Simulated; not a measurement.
# λ, α²F and ρ(T) of Al(111) film of 4 layers, part 3 of 4

The plan: relax Al(111) film of 4 layers, check its phonons, and, if the lattice is stable, compute its Eliashberg function and ρ(T).

DFT PBE, scalar-relativistic, plane waves, PAW.

So far. Step 4 (Phonons: q 2×2×1, k 6×6×1): Among the solved wavevectors the lowest mode, translations apart, is 56.6 cm⁻¹, so these are real on this k mesh.

### 5. Electron–phonon run: q 2×2×1, k 6×6×1, scattering 12×12×1

A first run on coarse meshes.

Input file input.yaml:

```yaml
crystal:
  lattice:
    - [2.8092188313, 0.0, 0.0]
    - [-1.4046094157, 2.4328548727, 0.0]
    - [0.0, 0.0, 37.8296148056]
  atoms:
    - { symbol: Al, position: [0.0, 0.0, 0.1444195095] }
    - { symbol: Al, position: [0.3333333333, 0.6666666667, 0.207202417] }
    - { symbol: Al, position: [0.6666666667, 0.3333333333, 0.269006767] }
    - { symbol: Al, position: [0.0, 0.0, 0.3317896745] }
  periodic: [true, true, false]
kpoints:
  mp_grid: { grid: [6, 6, 1] }
hamiltonian:
  xc: pbe
scf:
  occupations: { method: methfessel_paxton, width: 0.2 }
output:
  eigenvalues: true
phonons:
  method: dfpt
  qmesh: [2, 2, 1]
  temperatures: { t_max: 1000, t_step: 50 }
  qpath:
    path:
      - [0.0, 0.0, 0.0]
      - [0.5, 0.0, 0.0]
      - [0.33333333, 0.33333333, 0.0]
      - [0.0, 0.0, 0.0]
    npoints: 10
  electrical_resistivity:
    mesh: [12, 12, 1]
    temperatures: [20.0, 50.0, 77.0, 100.0, 150.0, 200.0, 300.0, 400.0, 600.0, 800.0]
  electron_occupations: "off"
```

Run with:

```console
$ dft run input.yaml --threads 4 --pin off --max-ram 16384MiB --backend cpu --events-out ev --progress --plain --runs-dir out
```

Numbers of over 12 decimals in the logs are rounded to 6 here.

The program printed:

```text
[...]
Crystal: 4 atoms, lattice volume = 258.544 Å³
Basis set: ecut = 420 eV, 5119 PW (Γ), exchange–correlation on 40×40×512 points (8 copies of the dense FFT grid, shifted against one another)
Bands: 10, of which v1, the nominal top of the filled ones, is band 6 counted from 1 (5 counted from 0)
Symmetry: 12 space group operations
k-points: 7 of 36 (irreducible under 6 space group operations, time reversal used)
[...]
SCF iter   1: F=—  HF=-2149.386564 eV  |F-HF|=—  |Δ(HF+E_count)|=         —  Δρ=2.07e-3  dr2=1.01e-1  ethr=1.77e-3  ⟨swp⟩=11.3  Hψ=821  notcnv=0
[...]
SCF iter  10: F=-2149.375274 eV  HF=-2149.375274 eV  |F-HF|=3.64e-11  |Δ(HF+E_count)|=  5.83e-10  S|Δr|=    0.00e0  Δρ=2.39e-8  dr2=4.56e-12  ethr=1.00e-12  ⟨swp⟩=13.9  Hψ=627  notcnv=0
SCF 1 converged in 10 iterations: F = -2149.375274 eV  dr2 = 4.56e-12
[...]
k-points: 7 of 36
SCF iter   1: F=—  HF=-2149.386564 eV  |F-HF|=—  |Δ(HF+E_count)|=         —  Δρ=2.07e-3  dr2=1.01e-1  ethr=1.77e-3  ⟨swp⟩=11.3  Hψ=821  notcnv=0
[...]
SCF iter  10: F=-2149.375274 eV  HF=-2149.375274 eV  |F-HF|=3.46e-11  |Δ(HF+E_count)|=  5.83e-10  S|Δr|=    0.00e0  Δρ=2.39e-8  dr2=4.54e-12  ethr=1.00e-12  ⟨swp⟩=3.0  Hψ=187  notcnv=0
SCF 2 converged in 10 iterations: F = -2149.375274 eV  dr2 = 4.54e-12
[...]
SCF converged after 10 iterations
[...]
Free energy (F): -2149.375274 eV
[...]
Internal energy: -2149.369531 eV  (E = F + TS)
E sigma→0 (E₀):  -2149.373838 eV
Entropy (-TS):   -0.005743 eV (-1.436 meV/atom)
Fermi energy:    -4.277112 eV
[...]
--- Band table (eV; the first three rows and the last of 7) ---
[...]
° read free of the cell's end (the report's vacuum.weakly_bound_levels)
[...]
ASR residual: 8.272e-5 → 0.000e0 eV/Å²; symmetrization residual: 5.819e-8 eV/Å²
[...]
ASR residual per site (eV/Å²): 1.73e-5 1.54e-5 7.87e-6 8.27e-5
[...]
--- Phonons (arbitrary-q DFPT): 2 irreducible q on the 2×2×1 mesh ---
[...]
interpolated dispersion: 31 rows × 12 modes
[...]
--- Electrical resistivity: potentials and phonons of a 2×2×1 supercell ---
  scattering by harmonic phonons alone, with no dipole-dipole term; scattering by other electrons, impurities, surfaces and spin disorder is left out, and so is spin–orbit coupling
  the resistivity is that of a variational response, whose dependence on the energy is improved iteratively
  tensors lie in the sheet's plane, the Hall coefficient along its normal; that, the resistivity and the plasma energy are of the whole cell, vacuum included; the cell is 37.830 Å high
  at the Fermi level of each mesh (of a tensor half of its trace):
           mesh   spin    states/(eV spin)  plasma energy (eV)         λ      λ_tr    ħω_log (meV)
        12×12×1                     0.9366              5.2317    0.7998    0.6229          14.887
          6×6×1                     0.7743              4.9878    0.6769    0.5007          14.693
          3×3×1                     1.0071              7.2064    0.8106    0.6518          19.008
  resistivity on the deck's mesh, µΩ·cm:
     T (K)       trace/2  mesh converged            xx            yy            zz    lowest order   relaxation time
     20.00     9.4748e-2              no     9.4748e-2     9.4748e-2      0.0000e0       1.5240e-1         1.1592e-1
     50.00      1.5612e0              no      1.5612e0      1.5612e0      0.0000e0        2.0955e0          1.7231e0
     77.00      4.1168e0              no      4.1168e0      4.1168e0      0.0000e0        5.1462e0          4.5250e0
    100.00      6.7284e0              no      6.7284e0      6.7284e0      0.0000e0        8.0629e0          7.4384e0
    150.00      1.2719e1              no      1.2719e1      1.2719e1      0.0000e0        1.4384e1          1.4238e1
    200.00      1.8463e1              no      1.8463e1      1.8463e1      0.0000e0        2.0354e1          2.0819e1
    300.00      2.9582e1             yes      2.9582e1      2.9582e1      0.0000e0        3.1589e1          3.3528e1
    400.00      4.0163e1              no      4.0163e1      4.0163e1      0.0000e0        4.2374e1          4.5632e1
    600.00      6.0483e1              no      6.0483e1      6.0483e1      0.0000e0        6.3182e1          6.8906e1
    800.00      7.9815e1             yes      7.9815e1      7.9815e1      0.0000e0        8.3333e1          9.1158e1
  sheet resistance at 20 K: 0.2505 Ω
  mean free path at 20 K (of a tensor half of its trace): 3331 nm by what each carries, 2099 by the Fermi surface alone
  Hall coefficient in a weak field at 20 K (along the normal): 1.388e-10 m³/C (how far it moves between the two finest meshes is not known); by each state's relaxation time: -1.865e-12 m³/C; by a constant relaxation time: 1.243e-10 m³/C
  sheet resistance at 50 K: 4.127 Ω
[...]
sheet resistance at 77 K: 10.88 Ω
[...]
sheet resistance at 100 K: 17.79 Ω
[...]
sheet resistance at 150 K: 33.62 Ω
[...]
sheet resistance at 200 K: 48.81 Ω
[...]
sheet resistance at 300 K: 78.20 Ω
[...]
sheet resistance at 400 K: 106.2 Ω
[...]
sheet resistance at 600 K: 159.9 Ω
[...]
sheet resistance at 800 K: 211.0 Ω
[...]
the resistivity times a path that all electrons share, by the Fermi surface of the deck's mesh alone (half of the trace): 1.989e-15 Ω·m²
  not converged in the mesh (λ; λ_tr; the resistivity at 20 K by 28.22 %; the resistivity at 50 K by 19.86 %; the resistivity at 77 K by 19.75 %; the resistivity at 100 K by 17.52 %; the resistivity at 150 K by 13.05 %; the resistivity at 200 K by 9.03 %; the resistivity at 400 K by 6.01 %; the resistivity at 600 K by 5.91 %): between neighbouring meshes, the two finest first, λ moves by 15.37 % and 19.75 %, λ_tr by  [...]
  vibrations of 4 cells: unjudged by the run; compare a larger repeat
  the changes of the potential over all sites missed a rigid shift's by 0.04 % (the site terms' by 0.01 %)
  between the force constants' wavevectors the phonons are obtained by Fourier interpolation alone: phonons.electron_occupations is off
```

Elapsed: 37 s, on 4 threads of Arm Neoverse V2, shared host; peak memory 2.6 GiB.

Numbers from this step:

| Item | Value |
| --- | --- |
| cell height | 37.83 Å |
| sheet resistance 300K | 78.2 Ω/square, mean in the plane |
| resistivity at 300 K | 29.58 μΩ cm, mean of the axes, of the whole cell with its vacuum |
| coupling constant λ | 0.7998 |
| density of states at the Fermi level | 0.9366 states/eV a spin and cell |
| log mean phonon energy ħω_log | 14.89 meV |
| transport coupling constant λ_tr | 0.6229, 0.6229, 0 (xx, yy, zz) |
| Drude plasma energy | 5.232, 5.232, 0 eV (xx, yy, zz), of the whole cell with its vacuum |
| second-moment phonon energy ħω₂ | 20.75 meV, from the broadened α²F curve |

Solved on the 2×2×1 mesh alone; all other wavevectors are interpolated. The phonon branches at the labelled points (cm⁻¹):

```
  point  branch 1  branch 2  branch 3  branch 4  branch 9  branch 10  branch 11  branch 12
      Γ         0         0         0        57       127        127        220        308
halfway        67        82       104       130       221        236        243        275
      M       108       110       159       168       248        302        308        318
halfway       103       108       180       194       244        293        297        308
      K       100       111       188       188       261        278        278        287
halfway        76        83       135       153       241        249        254        265
      Γ         0         0         0        57       127        127        220        308
```

Table of Eliashberg function α²F by phonon energy; read off at these points:

```
phonon energy (meV)     α²F  α²F tr
                0.2       0       0
                1.1  8.0e-4  4.0e-4
                2.3  0.0077  0.0042
                3.2  0.0228  0.0126
                4.5  0.0387  0.0226
                5.4  0.0602  0.0335
                6.6  0.0953  0.0518
                7.5   0.141  0.0781
                8.5   0.165   0.104
                9.7   0.194   0.139
               10.6   0.212   0.161
               11.9   0.368   0.221
               12.5   0.552   0.424
               12.8   0.378   0.273
               13.4   0.513   0.403
               14.0  0.0392  0.0368
               14.9  0.0428  0.0414
               15.9  0.0517   0.049
               17.1  0.0671  0.0685
               18.0  0.0674  0.0779
               19.2  0.0881   0.113
               20.2   0.111   0.136
               21.4   0.195   0.207
               22.3    0.39   0.335
               23.6   0.227   0.227
               24.5   0.251   0.230
               25.4   0.194   0.188
               26.6   0.215   0.186
               27.6   0.306   0.254
               28.8   0.208   0.177
               29.7   0.408   0.331
               30.3   0.602   0.512
               31.0   0.138   0.111
               31.9   0.136   0.112
               32.8   0.101  0.0851
               34.0   0.248   0.205
               34.6   0.435   0.347
               35.0   0.331   0.267
               35.6   0.430   0.343
               36.2   0.368   0.307
               37.1   0.336   0.267
               38.3  0.0958  0.0795
               39.3  0.0299  0.0193
```

Of the whole cell with its vacuum, so only the sheet resistance is a property of the layer; the means are those of the plane. Resistivity, by row:

```
T (K)  ρ_xx (μΩ cm)     ρ_yy  ρ_zz  ρ by Ziman's lowest order, mean  ρ by relaxation times, mean  within 2 % of the coarser mesh
   20       0.09475  0.09475     -                           0.1524                       0.1159                              no
   50         1.561    1.561     -                            2.095                        1.723                              no
   77         4.117    4.117     -                            5.146                        4.525                              no
  100         6.728    6.728     -                            8.063                        7.438                              no
  150         12.72    12.72     -                            14.38                        14.24                              no
  200         18.46    18.46     -                            20.35                        20.82                              no
  300         29.58    29.58     -                            31.59                        33.53                             yes
  400         40.16    40.16     -                            42.37                        45.63                              no
  600         60.48    60.48     -                            63.18                        68.91                              no
  800         79.81    79.81     -                            83.33                        91.16                             yes
```

The cell's resistivity over its height. Sheet resistance, along x against temperature:

```
temperature (K)  sheet resistance, along x (Ω/square)
             20                                 0.251
             50                                  4.13
             77                                  10.9
            100                                  17.8
            150                                  33.6
            200                                  48.8
            300                                  78.2
            400                                   106
            600                                   160
            800                                   211
```

Some points of the scattering mesh along the symmetry lines, up to three branches each (those of largest λ), at most 39 rows; the frequencies are those of the scattering step, which can differ from the solved and plainly interpolated ones; single rows converge slowly. Mode couplings:

```
    q1      q2  q3  branch  ħω (meV)     λ_q  half width (meV)
0.1667       0   0       1      5.73   0.471            0.0455
0.1667       0   0       2      7.69   0.266            0.0463
0.1667       0   0       6     16.62  0.0839            0.0682
0.4167       0   0       1      12.3   0.103             0.046
0.4167       0   0       2     13.72  0.0946            0.0524
0.4167       0   0       8     27.73  0.0478             0.108
0.4167  0.1667   0       1     12.76   0.152            0.0726
0.4167  0.1667   0       2     13.41  0.0864            0.0457
0.4167  0.1667   0       8     29.09  0.0505             0.126
0.1667  0.1667   0       1      9.49   0.229            0.0607
0.1667  0.1667   0       2     10.26   0.228            0.0708
0.1667  0.1667   0      11     31.44  0.0746             0.217
```

Largest shares of lambda; single rows converge slowly. Strongest modes:

```
     q1       q2  q3  star  branch  ħω (meV)     λ_q  half width (meV)
0.08333   0.1667   0    12       1     7.475  0.4394           0.07224
0.08333   0.1667   0    12       2     8.805  0.3115           0.07106
      0  0.08333   0     6       1     2.885  0.5936           0.01454
      0   0.1667   0     6       1     5.733  0.4706           0.04551
0.08333     0.25   0    12       1     9.709  0.2286           0.06341
      0  0.08333   0     6       3     4.823    0.45           0.03079
0.08333     0.25   0    12       2     11.08   0.214           0.07736
0.08333  0.08333   0     6       1     4.989  0.3186           0.02333
```

300 K. The cumulative share of the conductivity, along x by mean free path:

```
mean free path (nm)  cumulative share of the conductivity, along x
               1.78                                        0.00394
               2.00                                        0.00883
               2.24                                         0.0210
               2.51                                         0.0415
               2.82                                         0.0502
               3.16                                         0.0583
               3.55                                         0.0628
               3.98                                         0.0744
               4.47                                         0.0967
               5.01                                          0.162
               5.62                                          0.244
               6.31                                          0.309
               7.08                                          0.348
               7.94                                          0.384
               8.91                                          0.472
                 10                                          0.643
               11.2                                          0.932
               12.6                                          0.988
```

Resistivity by mesh:

```
   mesh  T (K)  mean rho (μΩ cm)
12x12x1     20           0.09475
12x12x1    300             29.58
12x12x1    800             79.81
  6x6x1     20           0.06801
  6x6x1    300             29.48
  6x6x1    800             80.32
  3x3x1     20           0.01192
  3x3x1    300             10.41
  3x3x1    800             36.02
```

The modes, Al has structure finer than the step of the table below, so its rows give means over 10 cm⁻¹, whole bins alone (the curve runs from -10 to 337 cm⁻¹). Peaks (cm⁻¹: height): 101.2: 0.0761, 179.7: 0.127, 199.3: 0.0681, 240.8: 0.0796, 290.9: 0.0701.

Phonopy on the run's constants, 21x21x1 mesh, Gaussian sigma 2.5 cm⁻¹. The modes, Al by wavenumber; means over each step:

```
wavenumber (cm⁻¹)  modes, Al (1/cm⁻¹/cell)
                0                   6.4e-4
               10                  0.00111
               20                  0.00396
               30                  0.00392
               40                  0.00815
               50                  0.00921
               60                   0.0168
               70                   0.0193
               80                   0.0271
               90                   0.0379
              100                   0.0708
              110                   0.0557
              120                   0.0160
              130                   0.0251
              140                   0.0270
              150                   0.0334
              160                   0.0442
              170                   0.0576
              180                    0.110
              190                   0.0588
              200                   0.0609
              210                   0.0594
              220                   0.0537
              230                   0.0465
              240                   0.0657
              250                   0.0440
              260                   0.0224
              270                   0.0333
              280                   0.0502
              290                   0.0632
              300                   0.0481
              310                   0.0214
              320                  0.00432
              330                   7.5e-6
```

By its own test the run is not converged in the mesh. λ = 0.800 and 78.2 Ω per square at 300 K. By the run's own test λ moves by 15 % between its two finest scattering meshes.

(Part 3 of 4 ends here.)

[Logs are printed without paths, hosts, clocks, repeated set-up lines and the standing remarks that a program may print on its own settings, such as how far it seeks lower states.]

[Hosts, paths, dates, database ids (printed as entryN), source tags and the programs' standing remarks are cut or masked in the printed files.]
